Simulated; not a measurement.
# Offsets and T(E) for MgO/LiF, part 4 of 5

Aim: the band alignment of MgO/LiF and what a thin layer of the second crystal passes. The lead is MgO rock salt(001) and the layer set into it LiF rock salt(001), on a common net of side 2.878 Å (-4.2 % and +0.0 % against typed lattice constants near PBE's). Layer spacings come from each crystal relaxed along the normal on that net, and the joins take the mean spacing. The first steps treat the bulk crystals alone. LDA has lattice constants of its own, so the true strain differs.

LDA DFT, plane waves, PAW files (the session's first sound run).

So far. Step 9 (T(E) of the stack, stack MgO 9 / LiF 8, barrier …): At the listed wavevectors the lead's channels close after +0.04 eV and open again at +5.43 eV (grid energies). At +5.63 eV, 0.2 eV over the upper of these grid energies, the mean transmission is 0.80, and at -0.16 eV it is 3.0e-16. Step 11 (Band offsets): The valence offset is -3.65 eV. Inside the windows the averaged potential varies by 4.0e-4 eV at most, within the program's limit of 0.03 eV.

The structure was built from a prototype and need not be the compound's stable phase.

## 13. Relaxing the interfaces

This step: LDA DFT, plane waves, PAW files.

The stack is relaxed at a fixed cell, since the spacings at the joins were only estimated. The total length stays as laid. The atoms in the middle of the lead are held.

File input.yaml:

```yaml
crystal:
  lattice:
    - [2.878, 0.0, 0.0]
    - [0.0, 2.878, 0.0]
    - [1.439, 1.439, 34.2307639739]
  atoms:
    - { symbol: O, position: [0.0, 0.0, 0.0] }
    - { symbol: Mg, position: [0.5, 0.5, 0.0] }
    - { symbol: O, position: [0.4692181818, 0.4692181818, 0.0615636363] }
    - { symbol: Mg, position: [-0.0307818182, -0.0307818182, 0.0615636363] }
    - { symbol: O, position: [-0.0615636363, -0.0615636363, 0.1231272726] }
    - { symbol: Mg, position: [0.4384363637, 0.4384363637, 0.1231272726] }
    - { symbol: O, position: [0.4076545455, 0.4076545455, 0.1846909089] }
    - { symbol: Mg, position: [-0.0923454545, -0.0923454545, 0.1846909089] }
    - { symbol: O, position: [-0.1231272726, -0.1231272726, 0.2462545452] }
    - { symbol: Mg, position: [0.3768727274, 0.3768727274, 0.2462545452] }
    - { symbol: O, position: [0.3460909092, 0.3460909092, 0.3078181815] }
    - { symbol: Mg, position: [-0.1539090908, -0.1539090908, 0.3078181815] }
    - { symbol: O, position: [-0.1846909089, -0.1846909089, 0.3693818179] }
    - { symbol: Mg, position: [0.3153090911, 0.3153090911, 0.3693818179] }
    - { symbol: O, position: [0.2845272729, 0.2845272729, 0.4309454542] }
    - { symbol: Mg, position: [-0.2154727271, -0.2154727271, 0.4309454542] }
    - { symbol: O, position: [-0.2462545452, -0.2462545452, 0.4925090905] }
    - { symbol: Mg, position: [0.2537454548, 0.2537454548, 0.4925090905] }
    - { symbol: F, position: [0.2244193184, 0.2244193184, 0.5511613632] }
    - { symbol: Li, position: [-0.2755806816, -0.2755806816, 0.5511613632] }
    - { symbol: F, position: [-0.3034511362, -0.3034511362, 0.6069022724] }
    - { symbol: Li, position: [0.1965488638, 0.1965488638, 0.6069022724] }
    - { symbol: F, position: [0.1686784092, 0.1686784092, 0.6626431815] }
    - { symbol: Li, position: [-0.3313215908, -0.3313215908, 0.6626431815] }
    - { symbol: F, position: [-0.3591920453, -0.3591920453, 0.7183840907] }
    - { symbol: Li, position: [0.1408079547, 0.1408079547, 0.7183840907] }
    - { symbol: F, position: [0.1129375001, 0.1129375001, 0.7741249998] }
    - { symbol: Li, position: [-0.3870624999, -0.3870624999, 0.7741249998] }
    - { symbol: F, position: [-0.4149329545, -0.4149329545, 0.829865909] }
    - { symbol: Li, position: [0.0850670455, 0.0850670455, 0.829865909] }
    - { symbol: F, position: [0.0571965909, 0.0571965909, 0.8856068181] }
    - { symbol: Li, position: [-0.4428034091, -0.4428034091, 0.8856068181] }
    - { symbol: F, position: [-0.4706738636, -0.4706738636, 0.9413477273] }
    - { symbol: Li, position: [0.0293261364, 0.0293261364, 0.9413477273] }
kpoints:
  mp_grid: { grid: [8, 8, 1] }
scf:
  occupations: { method: fixed }
  max_iter: 120
hamiltonian:
  xc: lda
relax:
  f_tol: 0.03
  max_steps: 40
  constraints: [{ sites: [2, 3, 4, 5, 6, 7, 8, 9, 10, 11, 12, 13, 14, 15] }]
output:
  forces: true
```

On the command line:

```sh
$ dft run input.yaml --threads 4 --pin off --max-ram 10240MiB --backend cpu --events-out ev --progress --plain --runs-dir out
```

Numbers of over 12 decimals in the logs are rounded to 6 here.

The program printed:

```text
[...]
Crystal: 34 atoms, lattice volume = 283.529 Å³
Basis set: ecut = 420 eV, 5543 PW (Γ)
Bands: 146, of which v1, the nominal top of the filled ones, is band 112 counted from 1 (111 counted from 0)
Symmetry: 4 space group operations
k-points: 21 of 64
[...]
SCF iter   1: F=—  HF=-30129.982169 eV  |F-HF|=—  |Δ(HF+E_count)|=         —  Δρ=2.06e-2  dr2=9.56e-1  ethr=1.77e-3  ⟨swp⟩=5.4  Hψ=9698  notcnv=0  defer=648
[...]
SCF iter   7: F=-30129.604127 eV  HF=-30129.604127 eV  |F-HF|=4.24e-7  |Δ(HF+E_count)|=   8.43e-6  Δρ=2.14e-5  dr2=1.04e-6  ethr=1.00e-8  ⟨swp⟩=4.0  Hψ=7909  notcnv=0
SCF 1 converged in 7 iterations: F = -30129.604127 eV  dr2 = 1.04e-6
[...]
relax step   1: F+E_penalty+E_count = -30129.60412672 eV  Δ(F+E_penalty+E_count) = +0.000e0 eV  max|allowed force component| = 5.047e-1 eV/Å  Δτ_max = 0.0000 Å  (7 SCF iters, dr2 threshold 2.25e-5 eV, accepted)
[...]
SCF iter   4: F=-30129.623103 eV  HF=-30129.623106 eV  |F-HF|=2.97e-6  |Δ(HF+E_count)|=   1.83e-6  Δρ=4.49e-5  dr2=3.76e-6  ethr=5.38e-9  ⟨swp⟩=4.0  Hψ=9102  notcnv=0
SCF 2 converged in 4 iterations: F = -30129.623103 eV  dr2 = 3.76e-6
relax step   2: F+E_penalty+E_count = -30129.62310333 eV  Δ(F+E_penalty+E_count) = -1.898e-2 eV  max|allowed force component| = 2.937e-1 eV/Å  Δτ_max = 0.0107 Å  (4 SCF iters, dr2 threshold 1.59e-5 eV, accepted)
SCF iter   1: F=—  HF=-30129.634024 eV  |F-HF|=—  |Δ(HF+E_count)|=         —  Δρ=1.52e-3  dr2=3.26e-3  ethr=1.54e-5  ⟨swp⟩=6.0  Hψ=6026  notcnv=0  defer=588
[...]
SCF iter   4: F=-30129.632607 eV  HF=-30129.632610 eV  |F-HF|=2.95e-6  |Δ(HF+E_count)|=   6.17e-6  Δρ=4.78e-5  dr2=4.60e-6  ethr=2.41e-9  ⟨swp⟩=4.0  Hψ=9607  notcnv=0
SCF 3 converged in 4 iterations: F = -30129.632607 eV  dr2 = 4.60e-6
relax step   3: F+E_penalty+E_count = -30129.63260704 eV  Δ(F+E_penalty+E_count) = -9.504e-3 eV  max|allowed force component| = 2.361e-2 eV/Å  Δτ_max = 0.0158 Å  (4 SCF iters, dr2 threshold 5.39e-6 eV, accepted)
[...]
SCF iter   4: F=-30129.632609 eV  HF=-30129.632609 eV  |F-HF|=5.78e-9  |Δ(HF+E_count)|=   4.78e-8  Δρ=1.98e-6  dr2=8.07e-9  ethr=4.46e-11  ⟨swp⟩=2.1  Hψ=9883  notcnv=0
SCF 4 converged in 4 iterations: F = -30129.632609 eV  dr2 = 8.07e-9
relax step   4: F+E_penalty+E_count = -30129.63260904 eV  Δ(F+E_penalty+E_count) = -1.994e-6 eV  max|allowed force component| = 2.398e-2 eV/Å  Δτ_max = 0.0000 Å  (4 SCF iters, accepted)
SCF converged after 4 iterations
Free energy (F): -30129.632609 eV
[...]
Internal energy: -30129.632609 eV  (E = F + TS)
E sigma→0 (E₀):  -30129.632609 eV
Fermi energy:    6.411364 eV
[...]
--- Forces (eV/Å), atoms counted from 1 ---
  atom   1  O      0.00000105     0.00000105     0.02397821
  atom   2  Mg    -0.00000112    -0.00000112     0.01964648
  atom   3  O      0.00000195     0.00000195     0.05730540
  atom   4  Mg     0.00000306     0.00000306    -0.04649169
  atom   5  O      0.00000012     0.00000012     0.00004280
  atom   6  Mg     0.00000032     0.00000032    -0.00019472
  atom   7  O     -0.00000113    -0.00000113     0.00000275
  atom   8  Mg    -0.00000003    -0.00000003    -0.00001900
  atom   9  O     -0.00000000    -0.00000000     0.00000000
  atom  10  Mg     0.00000000     0.00000000     0.00000000
  atom  11  O      0.00000113     0.00000113    -0.00000275
  atom  12  Mg     0.00000003     0.00000003     0.00001900
  atom  13  O     -0.00000012    -0.00000012    -0.00004280
  atom  14  Mg    -0.00000032    -0.00000032     0.00019472
  atom  15  O     -0.00000195    -0.00000195    -0.05730540
  atom  16  Mg    -0.00000306    -0.00000306     0.04649169
  atom  17  O     -0.00000105    -0.00000105    -0.02397821
  atom  18  Mg     0.00000112     0.00000112    -0.01964648
  atom  19  F     -0.00000254    -0.00000254     0.01356692
  atom  20  Li     0.00000277     0.00000277     0.00139333
  atom  21  F      0.00000005     0.00000005     0.02207331
  atom  22  Li    -0.00000042    -0.00000042     0.00633466
  atom  23  F      0.00000099     0.00000099     0.00605371
  atom  24  Li    -0.00000067    -0.00000067    -0.00450557
  atom  25  F     -0.00000064    -0.00000064    -0.00953463
  atom  26  Li     0.00000051     0.00000051     0.00488202
  atom  27  F      0.00000064     0.00000064     0.00953463
  atom  28  Li    -0.00000051    -0.00000051    -0.00488202
  atom  29  F     -0.00000099    -0.00000099    -0.00605371
  atom  30  Li     0.00000067     0.00000067     0.00450557
  atom  31  F     -0.00000005    -0.00000005    -0.02207331
  atom  32  Li     0.00000042     0.00000042    -0.00633466
  atom  33  F      0.00000254     0.00000254    -0.01356692
  atom  34  Li    -0.00000277    -0.00000277    -0.00139333
  max |Σ_I F_I| component: 6.07e-18 eV/Å
--- Relaxed structure (4 steps of the walk, 4 accepted, 0 SCFs on fresh bases) ---
  F+E_penalty+E_count = -30129.63260904 eV   max|allowed force component| = 2.398e-2 eV/Å
  atoms:
    - { symbol: O, position: [0.000151548, 0.000151548, -0.000301524] }
    - { symbol: Mg, position: [0.499777, 0.499777, 0.000447471] }
    - { symbol: O, position: [0.469218, 0.469218, 0.061564] }
    - { symbol: Mg, position: [-0.030782, -0.030782, 0.061564] }
    - { symbol: O, position: [-0.061564, -0.061564, 0.123127] }
    - { symbol: Mg, position: [0.438436, 0.438436, 0.123127] }
    - { symbol: O, position: [0.407655, 0.407655, 0.184691] }
    - { symbol: Mg, position: [-0.092345, -0.092345, 0.184691] }
    - { symbol: O, position: [-0.123127, -0.123127, 0.246255] }
    - { symbol: Mg, position: [0.376873, 0.376873, 0.246255] }
    - { symbol: O, position: [0.346091, 0.346091, 0.307818] }
    - { symbol: Mg, position: [-0.153909, -0.153909, 0.307818] }
    - { symbol: O, position: [-0.184691, -0.184691, 0.369382] }
    - { symbol: Mg, position: [0.315309, 0.315309, 0.369382] }
    - { symbol: O, position: [0.284527, 0.284527, 0.430945] }
    - { symbol: Mg, position: [-0.215473, -0.215473, 0.430945] }
    - { symbol: O, position: [-0.246406, -0.246406, 0.492811] }
    - { symbol: Mg, position: [0.253968, 0.253968, 0.492062] }
    - { symbol: F, position: [0.224042, 0.224042, 0.551913] }
    - { symbol: Li, position: [-0.275300, -0.275300, 0.550598] }
    - { symbol: F, position: [-0.303472, -0.303472, 0.606944] }
    - { symbol: Li, position: [0.196371, 0.196371, 0.607257] }
    - { symbol: F, position: [0.168621, 0.168621, 0.662758] }
    - { symbol: Li, position: [-0.331360, -0.331360, 0.662719] }
    - { symbol: F, position: [-0.359219, -0.359219, 0.718438] }
    - { symbol: Li, position: [0.140795, 0.140795, 0.718410] }
    - { symbol: F, position: [0.112964, 0.112964, 0.774072] }
    - { symbol: Li, position: [-0.387049, -0.387049, 0.774099] }
    - { symbol: F, position: [-0.414876, -0.414876, 0.829751] }
    - { symbol: Li, position: [0.085105, 0.085105, 0.829790] }
    - { symbol: F, position: [0.057218, 0.057218, 0.885565] }
    - { symbol: Li, position: [-0.442626, -0.442626, 0.885252] }
    - { symbol: F, position: [-0.470297, -0.470297, 0.940596] }
    - { symbol: Li, position: [0.029046, 0.029046, 0.941911] }
```

Wall time 35 s (4 threads of Arm Neoverse V1, shared host); peak memory 1.4 GiB.

Relaxation path:

| step | energy less that of the first step (eV) | largest force component (eV/Å) |
| --- | --- | --- |
| 1 | 0.0000 | 0.5047 |
| 2 | -0.0190 | 0.2937 |
| 3 | -0.0285 | 0.0236 |
| 4 | -0.0285 | 0.0240 |

The atoms that moved most (Å):

| atom | dx | dy | dz | length |
| --- | --- | --- | --- | --- |
| F33 | 0.000 | 0.000 | -0.026 | 0.026 |
| F19 | 0.000 | 0.000 | 0.026 | 0.026 |
| Li20 | 0.000 | 0.000 | -0.019 | 0.019 |
| Li34 | 0.000 | 0.000 | 0.019 | 0.019 |
| Mg18 | 0.000 | 0.000 | -0.015 | 0.015 |
| Mg2 | 0.000 | 0.000 | 0.015 | 0.015 |
| Li32 | 0.000 | 0.000 | -0.012 | 0.012 |
| Li22 | 0.000 | 0.000 | 0.012 | 0.012 |

Numbers from this step:

- free energy: -30129.6326 eV
- Fermi energy: 6.411 eV

The largest force component on a free atom ends at 0.024 eV/Å.

## 14. T(E) with relaxed joins, stack MgO 9 / LiF 8, barrier thickness 15.36 Å

This step: LDA DFT, plane waves, PAW files; ballistic transmission by layer matching, the first crystal as both leads.

T(E) again on the relaxed positions.

File input.yaml:

```yaml
crystal:
  lattice:
    - [2.878, 0.0, 0.0]
    - [0.0, 2.878, 0.0]
    - [1.439, 1.439, 34.2307639739]
  atoms:
    - { symbol: O, position: [0.0001515476, 0.0001515476, -0.0003015241] }
    - { symbol: Mg, position: [0.4997769799, 0.4997769799, 0.0004474712] }
    - { symbol: O, position: [0.4692181819, 0.4692181819, 0.0615636363] }
    - { symbol: Mg, position: [-0.0307818181, -0.0307818181, 0.0615636363] }
    - { symbol: O, position: [-0.0615636363, -0.0615636363, 0.1231272726] }
    - { symbol: Mg, position: [0.4384363637, 0.4384363637, 0.1231272726] }
    - { symbol: O, position: [0.4076545455, 0.4076545455, 0.1846909089] }
    - { symbol: Mg, position: [-0.0923454545, -0.0923454545, 0.1846909089] }
    - { symbol: O, position: [-0.1231272726, -0.1231272726, 0.2462545452] }
    - { symbol: Mg, position: [0.3768727274, 0.3768727274, 0.2462545452] }
    - { symbol: O, position: [0.3460909092, 0.3460909092, 0.3078181815] }
    - { symbol: Mg, position: [-0.1539090908, -0.1539090908, 0.3078181815] }
    - { symbol: O, position: [-0.1846909089, -0.1846909089, 0.3693818179] }
    - { symbol: Mg, position: [0.3153090911, 0.3153090911, 0.3693818179] }
    - { symbol: O, position: [0.2845272729, 0.2845272729, 0.4309454542] }
    - { symbol: Mg, position: [-0.2154727271, -0.2154727271, 0.4309454542] }
    - { symbol: O, position: [-0.2464060928, -0.2464060928, 0.4928106146] }
    - { symbol: Mg, position: [0.2539684749, 0.2539684749, 0.4920616193] }
    - { symbol: F, position: [0.2240421798, 0.2240421798, 0.5519130969] }
    - { symbol: Li, position: [-0.2753001019, -0.2753001019, 0.5505981609] }
    - { symbol: F, position: [-0.30347221, -0.30347221, 0.6069439672] }
    - { symbol: Li, position: [0.1963711648, 0.1963711648, 0.6072570775] }
    - { symbol: F, position: [0.1686211932, 0.1686211932, 0.6627576951] }
    - { symbol: Li, position: [-0.3313595293, -0.3313595293, 0.6627190044] }
    - { symbol: F, position: [-0.3592188918, -0.3592188918, 0.718437536] }
    - { symbol: Li, position: [0.1407947179, 0.1407947179, 0.7184104316] }
    - { symbol: F, position: [0.1129643465, 0.1129643465, 0.7740715545] }
    - { symbol: Li, position: [-0.3870492631, -0.3870492631, 0.7740986589] }
    - { symbol: F, position: [-0.4148757385, -0.4148757385, 0.8297513954] }
    - { symbol: Li, position: [0.0851049841, 0.0851049841, 0.8297900861] }
    - { symbol: F, position: [0.0572176648, 0.0572176648, 0.8855651233] }
    - { symbol: Li, position: [-0.4426257101, -0.4426257101, 0.885252013] }
    - { symbol: F, position: [-0.470296725, -0.470296725, 0.9405959936] }
    - { symbol: Li, position: [0.0290455567, 0.0290455567, 0.9419109296] }
kpoints:
  mp_grid: { grid: [8, 8, 1] }
scf:
  occupations: { method: fixed }
  max_iter: 120
hamiltonian:
  xc: lda
output:
  eigenvalues: true
  dos: null
  transmission:
    leads: [[8, 10]]
    kpoints: [[0.0, 0.0]]
    e_range: [-1.5, 7.3]
    de: 0.11
  write_potential: true
  write_density: true
  volumetric_format: npy
checkpoint:
  write: relaxed.run
  compress: false
  write_wavefunctions: false
```

The program printed:

```text
Warning: the atoms were moved onto the symmetric positions of the space group found under crystal.symmetry.tolerance 1.0e-5 (fractional; no operation is sought that the atoms, as they stand in a round, miss by more than twice it, and no atom is moved by as much as it), and the run uses the moved positions. Before a round's move an operation carried an atom to 1.04e-5 Å from where it should land, the largest such dist [...]
[...]
Crystal: 34 atoms, lattice volume = 283.529 Å³
Basis set: ecut = 420 eV, 5543 PW (Γ)
Bands: 146, of which v1, the nominal top of the filled ones, is band 112 counted from 1 (111 counted from 0)
Symmetry: 4 space group operations
k-points: 21 of 64
[...]
SCF iter   1: F=—  HF=-30129.992540 eV  |F-HF|=—  |Δ(HF+E_count)|=         —  Δρ=2.06e-2  dr2=9.16e-1  ethr=1.77e-3  ⟨swp⟩=5.3  Hψ=11077  notcnv=0  defer=638
[...]
SCF iter   9: F=-30129.632609 eV  HF=-30129.632609 eV  |F-HF|=1.53e-10  |Δ(HF+E_count)|=   4.20e-8  Δρ=2.19e-6  dr2=7.30e-9  ethr=4.46e-11  ⟨swp⟩=15.0  Hψ=17638  notcnv=0
SCF 1 converged in 9 iterations: F = -30129.632609 eV  dr2 = 7.30e-9
[...]
transmission: 8 of 53 steps passed
transmission: 12 of 53 steps passed
[...]
transmission: 53 of 53 steps passed
SCF converged after 9 iterations
Free energy (F): -30129.632609 eV
[...]
Internal energy: -30129.632609 eV  (E = F + TS)
E sigma→0 (E₀):  -30129.632609 eV
Fermi energy:    6.411384 eV
[...]
--- Band table (eV; the first three rows and the last of 21) ---
  k-point 0: bands = [... 108 lower, 6.3369, 6.3413, 6.4114, 6.4114, 11.9170, 12.2758, 12.6835, 13.0141, ... 30 higher]
  k-point 1: bands = [... 108 lower, 6.2469, 6.2991, 6.3397, 6.3641, 12.5166, 12.7690, 13.0090, 13.2995, ... 30 higher]
  k-point 2: bands = [... 108 lower, 6.0249, 6.1042, 6.1921, 6.2302, 13.6735, 13.7201, 13.7713, 13.8844, ... 30 higher]
  k-point 20: bands = [... 108 lower, 4.9758, 5.0120, 5.3122, 5.3150, 15.4768, 15.4768, 15.8923, 15.8923, ... 30 higher]
--- Transmission ---
  basis      : 69 plane waves across, 53 finite elements along
  points     : 1, as listed
[...]
channels       : 0.000000e0 a spin
[...]
slowest decay  : 0.3504 /Å at (0.0000, 0.0000)
  junction   : crystal 0 to crystal 0, 8.79 to 40.91 Å
    transmission   : 0.000000e0 a spin
[...]
```

Elapsed: 21 s, on 4 threads; peak memory 1.4 GiB.

Numbers from this step:

```
gap on the k-mesh : 5.506 eV
```

One spin. Transmission, mean over the listed wavevectors against energy, zero at the highest filled level on the SCF mesh:

| energy (eV) | transmission, mean over the listed wavevectors |
| --- | --- |
| -1.50 | 6.9e-13 |
| -1.28 | 1.2e-12 |
| -1.06 | 8.3e-13 |
| -0.84 | 4.3e-13 |
| -0.51 | 1.1e-13 |
| -0.29 | 3.8e-14 |
| -0.07 | 8.5e-15 |
| 0.04 | 1.5e-15 |
| 0.15 | 0 |
| 0.37 | 0 |
| 0.59 | 0 |
| 0.92 | 0 |
| 1.14 | 0 |
| 1.36 | 0 |
| 1.58 | 0 |
| 1.80 | 0 |
| 2.02 | 0 |
| 2.35 | 0 |
| 2.57 | 0 |
| 2.79 | 0 |
| 3.01 | 0 |
| 3.23 | 0 |
| 3.45 | 0 |
| 3.78 | 0 |
| 4.00 | 0 |
| 4.22 | 0 |
| 4.44 | 0 |
| 4.66 | 0 |
| 4.88 | 0 |
| 5.21 | 0 |
| 5.43 | 2.8e-6 |
| 5.65 | 5.2e-5 |
| 5.87 | 4.5e-4 |
| 6.09 | 0.00488 |
| 6.31 | 0.141 |
| 6.42 | 0.942 |
| 6.64 | 0.558 |
| 6.86 | 0.886 |
| 6.97 | 1.000 |
| 7.08 | 0.924 |
| 7.30 | 0.769 |

At the listed wavevectors the lead's channels close after +0.04 eV and open again at +5.43 eV (grid energies). At +5.63 eV, 0.2 eV over the upper of these grid energies, the mean transmission is 4.6e-5, and at -0.16 eV it is 1.8e-14.

(Continued in part 5 of 5.)

[Logs are printed without paths, hosts, clocks, repeated set-up lines and the standing remarks that a program may print on its own settings, such as how far it seeks lower states.]

[Hosts, paths, dates, database ids (printed as entryN), source tags and the programs' standing remarks are cut or masked in the printed files.]
